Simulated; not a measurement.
# What LaYN2 (built on the sites of a database entry of LaN) distorts into

Wanted: the energy along a soft mode of LaYN2 (built on the sites of a database entry of LaN) and the structure at the end.

Main program and level: unnamed code; DFT PBEsol, scalar-relativistic, plane waves, PAW.

The structure was built from a prototype and need not be the compound's stable phase.

### Step 1. The structure

It takes space group P4mm (No. 99, tetragonal). The conventional cell has a = 4.314 Å, b = 4.314 Å, c = 3.551 Å, α = 90.00°, β = 90.00°, γ = 90.00°. La has 4 N at 2.41 Å nearest. Y has 4 N at 2.29 Å nearest. Nearest to N lie 2 Y at 2.29 Å and 2 La at 2.41 Å. Farther neighbours and most contacts between anions are not listed.

### Step 2. Phonons on a q mesh

The cell comes from relaxations at this level that are not shown. Stability and thermal properties need the whole zone. Linear response on a 2×2×2 q mesh gives force constants as far as a supercell of that size would, and the tensors from the zone-centre run are typed in so that the long-range dipole term is interpolated apart.

Contents of input.yaml:

```yaml
crystal:
  lattice:
    - [4.314313782, 0.0, 0.0]
    - [0.0, 4.314313782, 0.0]
    - [0.0, 0.0, 3.5512200947]
  atoms:
    - { symbol: La, position: [0.5, 0.0, 0.2797470741] }
    - { symbol: "Y", position: [0.0, 0.5, 0.7628657934] }
    - { symbol: "N", position: [0.5, 0.5, -0.0213064337] }
    - { symbol: "N", position: [0.0, 0.0, -0.0213064337] }
kpoints:
  mp_grid: { grid: [6, 6, 6] }
hamiltonian:
  xc: pbesol
scf:
  occupations: { method: fixed }
output:
  eigenvalues: true
phonons:
  method: dfpt
  qmesh: [2, 2, 2]
  temperatures: { t_max: 1000, t_step: 50 }
  qpath:
    path:
      - [[0.0, 0.0, 0.0], [0.0, 0.5, 0.0], [0.5, 0.5, 0.0], [0.0, 0.0, 0.0], [0.0, 0.0, 0.5], [0.0, 0.5, 0.5], [0.5, 0.5, 0.5], [0.0, 0.0, 0.5]]
      - [[0.0, 0.5, 0.0], [0.0, 0.5, 0.5]]
      - [[0.5, 0.5, 0.0], [0.5, 0.5, 0.5]]
    npoints: 10
  non_analytic_term:
    high_frequency_dielectric_tensor: [[11.5581, 0.0, 0.0], [0.0, 11.5581, 0.0], [0.0, 0.0, 7.4669]]
    born_effective_charges:
      - { species: La, tensor: [[4.3888, 0.0, 0.0], [0.0, 4.3888, 0.0], [0.0, 0.0, 2.7959]] }
      - { species: "Y", tensor: [[4.9205, 0.0, 0.0], [0.0, 4.9205, 0.0], [0.0, 0.0, 2.0368]] }
      - { species: "N", tensor: [[-4.6262, 0.0, 0.0], [0.0, -4.6831, 0.0], [0.0, 0.0, -2.4164]] }
      - { species: "N", tensor: [[-4.6831, 0.0, 0.0], [0.0, -4.6262, 0.0], [0.0, 0.0, -2.4164]] }
    source: "zone-centre run at this cell"
```

On the command line:

```console
> dft run input.yaml --threads 8 --pin off --max-ram 14336MiB --backend cpu --events-out ev --progress --plain --runs-dir out
```

Numbers of over 12 decimals in the logs are rounded to 6 here.

The log of the run:

```text
Warning: phonons: the dynamical matrix that this run interpolates holds no multipole term above the dipole-dipole one, and a site of this crystal is no centre of inversion, so its interpolated transverse optical and acoustic branches and sound speeds can stay off near Gamma, and the density of states and the thermodynamics with them. What a run solves at a wave vector of phonons.qpoints, Gamma apart, where the deck admits one, is free of this, and under fd what a larger phonons.supercell samples
Engine: dft, aarch64-unknown-linux-gnu
Pseudopotentials: kind: paw
Pseudopotential: La, paw, valence charge 11, recommended cutoff 420 eV (normal), La.paw
Pseudopotential: Y, paw, valence charge 11, recommended cutoff 420 eV (normal), Y.paw
Pseudopotential: N, paw, valence charge 5, recommended cutoff 420 eV (normal), N.paw
Functional definition: PBEsol
  exchange = pbesol_x
  correlation = pbesol_c
Crystal: 4 atoms, lattice volume = 66.100 Å³
Basis set: ecut = 420 eV, 1283 PW (Γ), exchange–correlation on 60×60×48 points (8 copies of the dense FFT grid, shifted against one another)
Bands: 20, of which v1, the nominal top of the filled ones, is band 16 counted from 1 (15 counted from 0)
Symmetry: 8 space group operations
k-points: 40 of 216 (time reversal used)
Non-local potential: La, projectors of the file, l = 0: 3, l = 1: 2, l = 2: 2, l = 3: 3
Non-local potential: Y, projectors of the file, l = 0: 3, l = 1: 2, l = 2: 2, l = 3: 1
Non-local potential: N, projectors of the file, l = 0: 2, l = 1: 2, l = 2: 1
PAW form: soft (Blöchl's): semilocal exchange-correlation on the pseudo side does not see the compensation charge
PAW frozen core: La, regenerated for the run's functional, and the local potential with it (the file was generated under x = pbe(κ = 0.804, μ = 0.219515), c = pbe(β = 0.066725))
PAW frozen core: Y, regenerated for the run's functional, and the local potential with it (the file was generated under x = pbe(κ = 0.804, μ = 0.219515), c = pbe(β = 0.066725))
PAW frozen core: N, regenerated for the run's functional, and the local potential with it (the file was generated under x = pbe(κ = 0.804, μ = 0.219515), c = pbe(β = 0.066725))
PAW one-centre angular grid: La, 590 points (default); XC on 64 Gauss nodes
PAW one-centre angular grid: Y, 590 points (default); XC on 64 Gauss nodes
PAW one-centre angular grid: N, 110 points (default); XC on 64 Gauss nodes
Initial density: superposition of atomic densities (neutral atoms: chi_scale 0, normalization atom), corrected by the library's trained network
Initial wavefunctions: pseudopotential atomic-orbital guess
Functional: x = pbesol(κ = 0.804, μ = 0.123457), c = pbesol(β = 0.046)
SCF iter   1: F=—  HF=-10718.523408 eV  |F-HF|=—  |Δ(HF+E_count)|=         —  Δρ=1.21e-2  dr2=1.07e-1  ethr=1.77e-3  ⟨swp⟩=4.3  Hψ=3071  notcnv=0  defer=59
preconditioner: auto → Resta (q_TF=auto, 2.418 Å⁻¹)  ε∞=4.4  [insulator: Δε(μ)=0.965 eV  Ē_g=13.081 eV  n_scr=18 (ndim 8)  ℏωp=24.2 eV  f_vac=0.000  ε∞_Penn≈4.4]
SCF iter   2: F=—  HF=-10718.506262 eV  |F-HF|=—  |Δ(HF+E_count)|=   1.71e-2  Δρ=4.82e-3  dr2=1.69e-2  ethr=3.33e-4  ⟨swp⟩=2.3  Hψ=1561  notcnv=0  defer=79
SCF iter   3: F=—  HF=-10718.503277 eV  |F-HF|=—  |Δ(HF+E_count)|=   2.98e-3  Δρ=2.13e-3  dr2=2.77e-3  ethr=5.30e-5  ⟨swp⟩=2.0  Hψ=1347  notcnv=0  defer=77
SCF iter   4: F=—  HF=-10718.502868 eV  |F-HF|=—  |Δ(HF+E_count)|=   4.09e-4  Δρ=3.23e-4  dr2=9.89e-5  ethr=8.66e-6  ⟨swp⟩=2.5  Hψ=1367  notcnv=0  defer=80
SCF iter   5: F=—  HF=-10718.502864 eV  |F-HF|=—  |Δ(HF+E_count)|=   3.86e-6  Δρ=6.68e-5  dr2=3.36e-6  ethr=3.09e-7  ⟨swp⟩=2.0  Hψ=1270  notcnv=0  defer=73
SCF iter   6: F=—  HF=-10718.502866 eV  |F-HF|=—  |Δ(HF+E_count)|=   1.74e-6  Δρ=1.48e-5  dr2=1.15e-7  ethr=1.05e-8  ⟨swp⟩=2.6  Hψ=1457  notcnv=0  defer=13
SCF iter   7: F=—  HF=-10718.502866 eV  |F-HF|=—  |Δ(HF+E_count)|=   4.85e-8  Δρ=1.90e-6  dr2=1.68e-9  ethr=3.58e-10  ⟨swp⟩=2.2  Hψ=1327  notcnv=0  defer=12
SCF iter   8: F=—  HF=-10718.502866 eV  |F-HF|=—  |Δ(HF+E_count)|=  9.00e-10  Δρ=3.76e-7  dr2=6.12e-11  ethr=5.24e-12  ⟨swp⟩=2.0  Hψ=1410  notcnv=0  defer=12
SCF iter   9: F=-10718.502866 eV  HF=-10718.502866 eV  |F-HF|=3.64e-12  |Δ(HF+E_count)|=  2.55e-11  Δρ=7.08e-8  dr2=3.19e-12  ethr=1.00e-12  ⟨swp⟩=9.4  Hψ=4676  notcnv=0
SCF 1 converged in 9 iterations: F = -10718.502866 eV  dr2 = 3.19e-12
  greatest PAW one-centre occupation: 0.993 electrons in one spin orbital (limit 2), on the Y atom at site 1 (counted from 0), in its partial waves of l = 0
NSCF: frozen V_eff on 40 k-points
NSCF: frozen V_eff on 64 k-points
DFPT response loops at q = (0, 0, 0) (fractional): preconditioner auto → Resta (q_TF=auto, 2.418 Å⁻¹)  ε∞=7.6 (no band partly filled); β = 1.00, the filter's whole step (`scf.mixing.beta` (0.50) is not read by the response loops at its default; to damp them type it under 1.00, their step now; it binds the ground state too); Broyden in place of MSR1
NSCF: frozen V_eff on 128 k-points
DFPT response loops at q = (0, 0, -0.5) (fractional): mixed as the last ones told, above
NSCF: frozen V_eff on 128 k-points
DFPT response loops at q = (0, -0.5, 0) (fractional): mixed as the last ones told, above
NSCF: frozen V_eff on 128 k-points
DFPT response loops at q = (0, -0.5, -0.5) (fractional): mixed as the last ones told, above
NSCF: frozen V_eff on 128 k-points
DFPT response loops at q = (-0.5, -0.5, 0) (fractional): mixed as the last ones told, above
NSCF: frozen V_eff on 128 k-points
DFPT response loops at q = (-0.5, -0.5, -0.5) (fractional): mixed as the last ones told, above
SCF converged after 9 iterations
Free energy (F): -10718.502866 eV
Harris-Foulkes:  -10718.502866 eV  (|F-HF|=3.64e-12)
Internal energy: -10718.502866 eV  (E = F + TS)
E sigma→0 (E₀):  -10718.502866 eV
Fermi energy:    12.013547 eV
--- Per-component energies (eV) ---
  E_band       = -46.783993
  E_kinetic    = 760.817298
  E_local      = -1099.832826  (includes V_loc(G=0)·N_el)
  E_nonlocal   = 241.495106
  E_hartree    = 355.174782
  E_xc         = -432.474556
  E_vxc        = -501.905833  (∫ρ·V_xc dr)
  E_paw        = -8347.057318  (= ΣΔE_a)
  E_vpaw       = -157.707477  (= ΣTr[D̂ρ^β])
  E_aug_tail   = 0.000178  (compensation charges beyond the density's cutoff)
  E_ewald      = -2197.000011
  E_core_change = 0.374480  (= ΣΔE_core)
  E_smearing   = -0.000000  (= −TS)
  E_closure    = 0.000000  (closes the sum)
  Σ components = -10718.502866   (vs F -10718.502866, Δ=0.00e0)
--- Band table (eV; the first three rows and the last of 40) ---
  k-point 0: bands = [... 12 lower, 10.4481, 10.9162, 11.8048, 11.8048, 13.2181, 13.5587, 15.2424, 15.3775]
  k-point 1: bands = [... 12 lower, 10.1852, 10.2676, 11.5020, 11.5020, 13.6959, 13.7697, 15.4825, 15.7655]
  k-point 2: bands = [... 12 lower, 9.6896, 9.6896, 10.9928, 10.9928, 14.3092, 15.0041, 16.1071, 16.1580]
  k-point 39: bands = [... 12 lower, 10.3457, 10.4424, 10.4825, 10.9445, 13.6679, 15.1786, 15.1786, 15.8434]
--- Phonons (Γ-DFPT): 7 representative perturbations + reference (Σ response iterations 21) ---
  ASR residual: 1.760e-5 → 0.000e0 eV/Å²; symmetrization residual: 1.713e-6 eV/Å²
  ASR residual per site (eV/Å²): 1.56e-5 1.15e-5 1.76e-5 1.76e-5
  Γ frequencies (cm⁻¹): 0.00 0.00 0.00 174.36 186.75 186.75 200.25 314.49 314.49 353.96 474.10 474.10
--- Phonons (arbitrary-q DFPT): 6 irreducible q on the 2×2×2 mesh ---
  q = [0.0000, 0.0000, 0.0000] (star 1, of the zone-centre solve; hermiticity 3.65e-7, symmetrization 2.20e-13): -0.00 -0.00 0.00 174.36 186.75 186.75 200.25 314.49 314.49 353.96 474.10 474.10
  q = [0.0000, 0.0000, -0.5000] (star 1, 7 solved perturbations in 400 linear systems a pass and spin channel, the states on 64 of 216 k-point pairs; hermiticity 5.10e-5, symmetrization 4.43e-5): 65.25 65.25 113.06 140.05 140.05 222.42 322.26 346.49 346.49 479.42 479.42 492.17
  q = [0.0000, -0.5000, 0.0000] (star 2, 12 solved perturbations on 64 of 216 k-point pairs; hermiticity 1.30e-7, symmetrization 4.07e-14): 35.67 39.79 127.33 159.16 178.53 185.93 266.74 276.91 388.93 421.80 541.14 572.64
  q = [0.0000, -0.5000, -0.5000] (star 2, 12 solved perturbations on 64 of 216 k-point pairs; hermiticity 9.53e-5, symmetrization 3.53e-5): 99.50 105.33 112.03 141.73 209.15 215.96 360.56 371.37 408.96 424.91 480.75 547.22
  q = [-0.5000, -0.5000, 0.0000] (star 1, 7 solved perturbations in 400 linear systems a pass and spin channel, the states on 64 of 216 k-point pairs; hermiticity 1.74e-7, symmetrization 2.72e-13): -91.99 -91.99 119.48 146.82 220.93 220.93 264.00 264.00 339.83 377.17 587.44 616.75
  q = [-0.5000, -0.5000, -0.5000] (star 1, 7 solved perturbations in 400 linear systems a pass and spin channel, the states on 64 of 216 k-point pairs; hermiticity 5.75e-5, symmetrization 3.26e-5): 141.50 141.50 178.98 200.70 200.70 216.84 285.57 285.57 321.82 370.72 541.95 608.07
  sum rule: each row above includes the acoustic sum rule's correction from the zone centre's row sums; it moved no ω² by more than (0.58 cm⁻¹)²
  mesh force constants: q→R imaginary residual 0.00e0; ASR residual 1.760e-5 → 0.000e0 eV/Å²; symmetrization residual 5.329e-15 eV/Å²
  interpolated dispersion: 94 rows × 12 modes
  density of states and harmonic sums: on the 14×14×18 q-mesh, interpolated from the force constants of a 2×2×2 supercell (with the dipole–dipole term of supplied tensors)
  largest difference from the sums on the solved wave vectors: F 3.52e-2 eV, S 5.54e-5 and C_V 1.95e-5 eV/K
  zero-point energy: 0.203644 eV/cell   skipped modes (ω ≤ 0): 153, of them read as no rigid motion or as one in doubt: 150 (3.940e-1 modes/cell left out, lowest -91.99 cm⁻¹)   left out of the sums: 3.29e-2 of the cell's modes: C_V's classical limit lies that fraction below 3 k_B per atom; for a crystal, a wire or a layer, F and S can be off by more, and a phonons.interpolated_qmesh denser along its periods is the remedy for the sampling
```

Run time: 66 s. Hardware: 8 threads of Arm Neoverse V1, shared host; peak memory 0.68 GiB.

A gap read on the k-mesh alone can miss the band edges.

Numbers from this step:

```yaml
gap_on_the_k_mesh: 1.038 eV
volume_per_atom: 16.52 Å³
sum_rule_residual_before_enforcement: 1.76e-5 eV/Å²
lowest_frequency_on_the_path: -91.99 cm⁻¹
point_group: 4mm
highest_frequency_on_the_path_or_at_a_solved_wavevector: 616.8 cm⁻¹
highest_optical_mode_at_the_zone_centre_no_lo_to_term: 474.1 cm⁻¹
lowest_optical_zone_centre_mode: 174.4 cm⁻¹
lowest_mode_on_the_q_mesh_acoustic_modes_at_gamma_apart: -91.99 cm⁻¹
```

Frequencies (cm⁻¹) solved at each irreducible wavevector; negative means imaginary. Frequencies by wavevector, by row:

```csv
q in reciprocal lattice units,star,mode 1,mode 2,mode 3,mode 4,mode 10,mode 11,mode 12
0 0 0,1,0,0,0,174.4,354,474.1,474.1
0 0 -0.5,1,65.2,65.2,113.1,140.1,479.4,479.4,492.2
0 -0.5 0,2,35.7,39.8,127.3,159.2,421.8,541.1,572.6
0 -0.5 -0.5,2,99.5,105.3,112,141.7,424.9,480.8,547.2
-0.5 -0.5 0,1,-92,-92,119.5,146.8,377.2,587.4,616.8
-0.5 -0.5 -0.5,1,141.5,141.5,179,200.7,370.7,542,608.1
```

Interpolated from a 2×2×2 q mesh, rough between the solved points, with the LO-TO term (at Γ the limit along the path; where Γ stands inside the path, tables give the limit on arrival). The phonon branches at the labelled points (cm⁻¹):

```csv
point,branch 1,branch 2,branch 3,branch 4,branch 9,branch 10,branch 11,branch 12
Γ,0,0,0,174,354,470,474,573
halfway,-15,63,83,172,342,457,504,576
X,36,40,127,159,389,422,541,573
halfway,-70,-69,120,145,362,399,567,597
M,-92,-92,120,147,340,377,587,617
halfway,-73,-42,130,155,343,432,537,592
Γ,0,0,0,174,354,470,474,573
halfway,37,37,79,166,332,477,477,480
Z,65,65,113,140,346,479,479,492
halfway,93,94,103,141,429,443,462,514
R,100,105,112,142,409,425,481,547
halfway,122,125,139,170,363,399,519,580
A,142,142,179,201,322,371,542,608
halfway,103,112,122,172,402,430,488,547
Z,65,65,113,140,346,479,479,492
jump to X,36,40,127,159,389,422,541,573
halfway,79,86,120,151,399,423,511,560
R,100,105,112,142,409,425,481,547
jump to M,-92,-92,120,147,340,377,587,617
halfway,79,79,152,185,331,374,565,612
A,142,142,179,201,322,371,542,608
```

Symmetry leaves 6 wavevectors to solve. The lowest mode among them, the acoustic zeros apart, lies at q = (-0.5, -0.5, 0) and is imaginary, 92.0i cm⁻¹, so the energy falls along it.

### Step 3. The mode frozen in, largest atomic shift 0 Å

The mode followed lies at q = (-0.5, -0.5, 0) with frequency 92.0i cm⁻¹ and is 2-fold degenerate, the softest among the wavevectors solved. At small amplitude the distorted cell has space group no. 35 by a symmetry search on the positions. The undistorted cell that holds it gives the zero of energy on the same k mesh.

System of this step: LaYN2 (built on the sites of a database entry of LaN). The structure is tetragonal, space group P4mm (No. 99). The conventional cell has a = 4.314 Å, b = 4.314 Å, c = 3.551 Å, α = 90.00°, β = 90.00°, γ = 90.00°. Nearest to La lie 4 N at 2.41 Å. Nearest to Y lie 4 N at 2.29 Å. Nearest to N lie 2 Y at 2.29 Å and 2 La at 2.41 Å. Farther neighbours and most contacts between anions are not listed.

Contents of input.yaml:

```yaml
crystal:
  lattice:
    - [0.0, 0.0, -3.5512200947]
    - [-4.314313782, -4.314313782, 0.0]
    - [-4.314313782, 4.314313782, 0.0]
  atoms:
    - { symbol: La, position: [0.7202529259, 0.25, 0.25] }
    - { symbol: La, position: [0.7202529259, 0.75, 0.75] }
    - { symbol: "Y", position: [0.2371342066, 0.75, 0.25] }
    - { symbol: "Y", position: [0.2371342066, 0.25, 0.75] }
    - { symbol: "N", position: [0.0213064337, 0.0, 0.5] }
    - { symbol: "N", position: [0.0213064337, 0.5, 0.0] }
    - { symbol: "N", position: [0.0213064337, 0.0, 0.0] }
    - { symbol: "N", position: [0.0213064337, 0.5, 0.5] }
kpoints:
  mp_grid: { grid: [6, 4, 4] }
hamiltonian:
  xc: pbesol
scf:
  occupations: { method: gaussian, width: 0.02 }
output:
  forces: true
  stress: true
  eigenvalues: true
```

The log of the run:

```text
[...]
Crystal: 8 atoms, lattice volume = 132.200 Å³
Basis set: ecut = 420 eV, 2575 PW (Γ), exchange–correlation on 48×90×90 points (8 copies of the dense FFT grid, shifted against one another)
Bands: 40, of which v1, the nominal top of the filled ones, is band 32 counted from 1 (31 counted from 0)
Symmetry: 16 space group operations
[...]
k-points: 24 of 96 (time reversal used)
[...]
k-point 0: bands = [... 28 lower, 11.2740, 11.2740, 11.8057, 11.8057, 13.0596, 13.2181, 13.5587, 14.3616, ... 3 higher]
  k-point 1: bands = [... 28 lower, 10.7932, 10.9162, 11.5652, 11.9725, 13.3701, 13.5698, 14.1335, 14.1819, ... 3 higher]
  k-point 2: bands = [... 28 lower, 10.5520, 10.5520, 11.9543, 11.9543, 13.7304, 13.7304, 14.3124, 14.3124, ... 3 higher]
  k-point 23: bands = [... 28 lower, 10.1584, 10.1584, 10.9021, 10.9021, 15.1394, 15.1394, 15.2251, 15.2251, ... 3 higher]
[key lines of the parts left out:]
SCF converged after 7 iterations
Free energy (F): -21437.004339 eV
Fermi energy:    12.512296 eV
P = ⅓ Tr σ = -0.0067 GPa (-0.067 kbar)
```

The job ended after 2.1 s (8 threads; peak memory 0.59 GiB).

Numbers from this step:

```
pressure                         : -0.006724 GPa
gap on the k-mesh                : 1.079 eV
energy from the undistorted cell : 0 meV/atom
```

At this level the gap is 1.08 eV on the k-mesh of the self-consistent run, which can miss the band edges.

### Step 4. The mode frozen in, largest atomic shift 0.6 Å

The atoms are moved along the unstable eigenvector, the largest shift by 0.6 Å, with the cell fixed.

input.yaml, the sections that differ from step 3:

```yaml
crystal:
  lattice:
    - [0.0, 0.0, -3.5512200947]
    - [-4.314313782, -4.314313782, 0.0]
    - [-4.314313782, 4.314313782, 0.0]
  atoms:
    - { symbol: La, position: [0.7202529259, 0.2230295858, 0.2230295858] }
    - { symbol: La, position: [0.7202529259, 0.7769704142, 0.7769704142] }
    - { symbol: "Y", position: [0.2371342066, 0.7244673071, 0.2755326929] }
    - { symbol: "Y", position: [0.2371342066, 0.2755326929, 0.7244673071] }
    - { symbol: "N", position: [0.0213064337, 0.0, 0.5] }
    - { symbol: "N", position: [0.0213064337, 0.5, 0.0] }
    - { symbol: "N", position: [0.19026245, 0.0, 0.0] }
    - { symbol: "N", position: [-0.1476495825, 0.5, 0.5] }
# kpoints, hamiltonian, scf, output: as in step 3
```

The log of the run:

```text
[...]
Crystal: 8 atoms, lattice volume = 132.200 Å³
Basis set: ecut = 420 eV, 2575 PW (Γ), exchange–correlation on 48×90×90 points (8 copies of the dense FFT grid, shifted against one another)
Bands: 40, of which v1, the nominal top of the filled ones, is band 32 counted from 1 (31 counted from 0)
Symmetry: 4 space group operations
[...]
k-points: 28 of 96 (time reversal used)
[...]
k-point 0: bands = [... 28 lower, 11.2552, 11.3340, 11.4251, 11.5584, 13.3352, 13.7917, 13.9336, 14.1790, ... 3 higher]
  k-point 1: bands = [... 28 lower, 10.8273, 11.0699, 11.3666, 11.7077, 13.5441, 13.6197, 14.2550, 14.3487, ... 3 higher]
  k-point 2: bands = [... 28 lower, 10.5828, 10.6373, 11.3603, 11.8209, 13.5034, 13.5943, 14.4826, 14.4920, ... 3 higher]
  k-point 27: bands = [... 28 lower, 10.2980, 10.4317, 10.9056, 11.0101, 13.8961, 14.8080, 15.0571, 15.1300, ... 3 higher]
[key lines of the parts left out:]
SCF converged after 9 iterations
Free energy (F): -21437.423567 eV
Fermi energy:    12.312715 eV
P = ⅓ Tr σ = -1.4453 GPa (-14.453 kbar)
```

Wall time 2.7 s (8 threads); peak memory 0.62 GiB.

This step gave:

```
pressure                         : -1.445 GPa
gap on the k-mesh                : 0.9003 eV
energy from the undistorted cell : -52.40 meV/atom
```

The energy, extrapolated to zero smearing, is -52.40 meV/atom against the undistorted cell.

The run ends at a pressure of -1.45 GPa, with forces up to 0.63 eV/Å.

### Step 5. Energy along the mode, all amplitudes (two of the runs are shown above)

An imaginary frequency means negative curvature, so the energy should fall and then rise again as anharmonic terms take over.

This step gave:

| Item | Value |
| --- | --- |
| depth at the lowest point sampled | 52.40 meV/atom |
| largest atomic shift at that point | 0.6 Å |

Energy from the parent against largest atomic shift:

```csv
largest atomic shift (Å),energy from the parent (meV/atom)
0.000,0
0.040,-0.295
0.080,-1.17
0.140,-3.56
0.220,-8.61
0.320,-17.6
0.450,-32.6
0.600,-52.4
```

Displacement at unit largest shift by atom:

```csv
atom,x (Å),y (Å),z (Å),size
La1,0.39,0.00,0.00,0.39
La2,-0.39,0.00,0.00,0.39
Y3,0.00,0.37,0.00,0.37
Y4,0.00,-0.37,0.00,0.37
N5,0.00,0.00,0.00,0.00
N6,0.00,0.00,0.00,0.00
N7,0.00,0.00,-1.00,1.00
N8,0.00,0.00,1.00,1.00
```

The lowest of the steps tried is the last one, at 0.6 Å, 52.4 meV/atom below the parent; the bottom of the well need not coincide with a step.

(Part 1 of 3 ends here.)

[Logs are printed without paths, hosts, clocks, repeated set-up lines and the standing remarks that a program may print on its own settings, such as how far it seeks lower states.]

[Hosts, paths, dates, database ids (printed as entryN), source tags and the programs' standing remarks are cut or masked in the printed files.]
